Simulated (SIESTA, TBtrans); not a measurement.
# Transport through 9 atomic layers of GaAs(001), As-terminated, between Fe(100) leads (relaxed at zero bias, lead layers held), part 4 of 4

A study of how the conductance of 9 atomic layers of GaAs(001), As-terminated, between Fe(100) leads (relaxed at zero bias, lead layers held) changes with the level of theory. The current runs along the third cell vector; the first and last atoms are layers of the leads.

SIESTA 5.4.2 and TBtrans 5.4.2; PBE, numerical atomic orbitals (DZP), PseudoDojo norm-conserving files converted to PSML; other levels are named step by step (the session's first sound run).

So far, conductance (G₀): step 5 (T(E) at 0 V, case PBE, DZP, periodic) 0.0985.

## 6. The junction at zero bias, case basis SZP (continued)

Level of this step: PBE, numerical atomic orbitals (SZP), PseudoDojo norm-conserving files converted to PSML; periodic run of the junction (SIESTA).

Mulliken moment by element, in μB:

| element | atoms | mean | spread (r.m.s.) | least | largest |
| --- | --- | --- | --- | --- | --- |
| Fe | 34 | 2.22 | 0.15 | 2.09 | 2.63 |
| As | 5 | -0.03 | 0.07 | -0.12 | 0.02 |
| Ga | 4 | 0.00 | 0.01 | -0.01 | 0.01 |

The atoms farthest from the mean of their element:

```csv
atom,"x, y, z (Å)",Mulliken moment (μB)
Fe15,"2.00, 0.00, 10.59",2.63
Fe27,"0.00, 2.00, 25.59",2.63
Fe26,"2.00, 0.00, 25.52",2.59
Fe16,"0.00, 2.00, 10.65",2.59
Fe33,"2.00, 2.00, 29.81",2.09
Fe10,"2.00, 2.00, 6.37",2.11
Fe29,"2.00, 2.00, 26.98",2.32
Fe14,"2.00, 2.00, 9.19",2.31
```

The largest force on an atom between the electrode layers is 0.39 eV/Å.

## 7. T(E) at 0 V, case basis SZP

This step: PBE, numerical atomic orbitals (SZP), PseudoDojo norm-conserving files converted to PSML; Hamiltonian of the periodic cell between leads' self-energies (TBtrans 5.4.2).

Contents of TBT.fdf:

```
TS.Voltage 0 eV
TBT.HS DEV.TSHS
%block TBT.k
  12 0 0 0.0
  0 12 0 0.0
  0 0 1 0.0
%endblock TBT.k
%block TBT.Contour.line
  from -1.02 eV to 1.02 eV
  delta 0.04 eV
  method mid-rule
%endblock TBT.Contour.line
TBT.T.Bulk true
TBT.DOS.Gf true
TBT.T.Eig 0
TBT.Elecs.Eta 0.0001 eV
%include DEV.fdf
```

Command:

```bash
> OMP_NUM_THREADS=1 mpirun -n 4 tbtrans TBT.fdf > szp.tbt0.out
```

The program printed:

```text
[set-up: chosen lines alone; mixer, timer, moment and ruler lines and repeats of a warning are left out throughout]
                           *  WELCOME TO TBtrans  *
reinit: Reading from file TBT.fdf
reinit: System Label: DEV
tbt: Number of transport k-points = 74
tbt: Electronic temperature (reference)             =  300.0000 K
tbt: No applied bias
tbt:           >> Electrodes <<
tbt: >> Left
tbt:   Chemical shift                               =    0.000000 eV
tbt:   Electronic temperature                       =  300.000000 K
[...]
Right principal cell is perfect!
Region (19): [A]-device
  [ 13 -- 31 ]
  [ 1 -- 12 ]
  [ 13 -- 18 ]
  [ 32 -- 43 ]
  [ 24 -- 31 ]
Region (3): [TRI] device region
tbt: [memory] sum of electrode and sparse: 14.357 MB
tbt: Estimated file size of DEV.TBT_UP.nc: 8.230 MB
[...]
Currents (ensure entire Fermi function window):
Left -> Right, V [V] / I [A]:  0.00000     V /  0.00000     A
Left -> Right, V [V] / P [W]:  0.00000     V /  0.00000     W
[...]
tbt: Estimated file size of DEV.TBT_DN.nc: 8.230 MB
[...]
Currents (ensure entire Fermi function window):
Left -> Right, V [V] / I [A]:  0.00000     V /  0.00000     A
Left -> Right, V [V] / P [W]:  0.00000     V /  0.00000     W
```

It took 11 min on 4 MPI ranks of Arm Neoverse V2, shared host; peak memory 0.28 GiB.

This step gave:

- transmission of spin up: 0.1442
- transmission of spin down: 0.03518
- open channels, spin up: 4.435
- open channels, spin down: 1.374
- conductance: 0.09074 G₀
- conductance per area: 4.39e13 S/m²

Each spin. The transmission by energy, zero at the Fermi level:

```
energy (eV)      up     down
     -1.000  0.0816  0.00764
     -0.920  0.0760  0.00568
     -0.880  0.0925  0.00517
     -0.800  0.0994  0.00553
     -0.720   0.105  0.00631
     -0.640   0.106  0.00744
     -0.600   0.108  0.00947
     -0.520   0.105   0.0214
     -0.440   0.106   0.0142
     -0.360   0.107   0.0248
     -0.320   0.112   0.0213
     -0.240   0.113   0.0506
     -0.160   0.111    0.103
     -0.120   0.106   0.0987
     -0.040   0.109   0.0425
      0.000   0.144   0.0352
      0.040   0.117   0.0624
      0.120   0.118    0.147
      0.160   0.125    0.151
      0.240   0.146    0.127
      0.280   0.149    0.123
      0.320   0.136    0.101
      0.360   0.130   0.0756
      0.440   0.155   0.0697
      0.520   0.175   0.0426
      0.600   0.195   0.0585
      0.640   0.199   0.0561
      0.720   0.218   0.0619
      0.800   0.234   0.0358
      0.880   0.261   0.0534
      0.920   0.273   0.0719
      1.000   0.306    0.137
```

The conductance is 0.0907 G0, 7.9 % under that of the case PBE, DZP, periodic. Per area that is a resistance of 0.0228 Ω µm².

## 8. The ladder of levels

This step: transmission of one junction over levels of basis, functional and code, with cost (SIESTA post-processed).

The levels are set side by side. They share one geometry, unless a row names other leads, so they differ by the settings that each row names.

Times from shared hosts. Ladder, by row:

```csv
level,program,"T at E_F, sum over listed spins",conductance (G0),r.m.s. of T(E) from the first row,"core-minutes, all zero-bias steps"
"PBE, DZP, periodic",TBtrans,0.1855,0.09851,0,314.6
basis SZP,TBtrans,0.1794,0.09074,0.02214,130.4
```

1e-10 stands for smaller values and for energies where a level's lead has no channel. Transmission against energy, zero at the Fermi level:

| energy (eV) | PBE, DZP, periodic | basis SZP |
| --- | --- | --- |
| -1.000 | 0.0814 | 0.0893 |
| -0.920 | 0.139 | 0.0817 |
| -0.800 | 0.116 | 0.105 |
| -0.720 | 0.122 | 0.112 |
| -0.600 | 0.134 | 0.118 |
| -0.520 | 0.133 | 0.126 |
| -0.440 | 0.138 | 0.120 |
| -0.320 | 0.167 | 0.134 |
| -0.240 | 0.186 | 0.164 |
| -0.160 | 0.200 | 0.214 |
| -0.080 | 0.245 | 0.217 |
| -0.040 | 0.173 | 0.151 |
| 0.000 | 0.186 | 0.179 |
| 0.040 | 0.196 | 0.179 |
| 0.160 | 0.302 | 0.276 |
| 0.240 | 0.275 | 0.273 |
| 0.320 | 0.244 | 0.237 |
| 0.440 | 0.238 | 0.224 |
| 0.520 | 0.232 | 0.217 |
| 0.600 | 0.267 | 0.254 |
| 0.720 | 0.272 | 0.280 |
| 0.800 | 0.290 | 0.270 |
| 0.920 | 0.379 | 0.345 |
| 1.000 | 0.454 | 0.443 |

## 9. Outcome

```yaml
conductance_pbe_dzp_periodic: 0.0985 G₀
conductance_basis_szp: 0.0907 G₀
largest_force_component_left_on_a_free_atom_in_the_relaxation_shown_at_its_settings: 0.0727 eV/Å
```

The conductance is 0.0985 G0 by PBE, DZP, periodic and spans 0.0907 (basis SZP) to 0.0985 G0 (PBE, DZP, periodic) over the 2 levels of the ladder counted here; side tests aren't counted. So the choice hardly matters here. In the case PBE, DZP, periodic the junction passes 3.4 % of what the lead's channels allow. Its spin polarisation (up − down)/(up + down) at the Fermi level is 36 %, and it runs from -3.3 to 43 % within 0.08 eV. Among rungs that give a conductance the cost spans 130 to 315 core-minutes on shared hosts, where costs within about 30 % count as alike and the number of cycles enters too; among the ladder's rungs the cheapest within 10 % of the conductance by PBE, DZP, periodic is basis SZP, a match at the Fermi level that need not hold over the whole curve. In the case PBE, DZP, periodic T(E), summed over spins, doesn't run one way near the Fermi level; it lies from 0.17 to 0.27 within 0.08 eV. The transverse mesh and the energy step were not refined, so the conductance is not shown to be converged. The barrier is strained to the lead's lattice, with one termination and registry; semilocal functionals give it too small a gap. Of the session's 8 records, 1 is not shown: repeated electrode runs and relaxations, cycles of the same form as earlier ones, some side tests of settings, or summaries that rest on unsound runs.

[Logs are printed without paths, hosts, clocks, repeated set-up lines and the standing remarks that a program may print on its own settings, such as how far it seeks lower states.]

[Hosts, paths, dates, database ids (printed as entryN), source tags and the programs' standing remarks are cut or masked in the printed files.]

[The hand estimate by Mott's formula is printed only where it lies within 25 % of the full integral.]
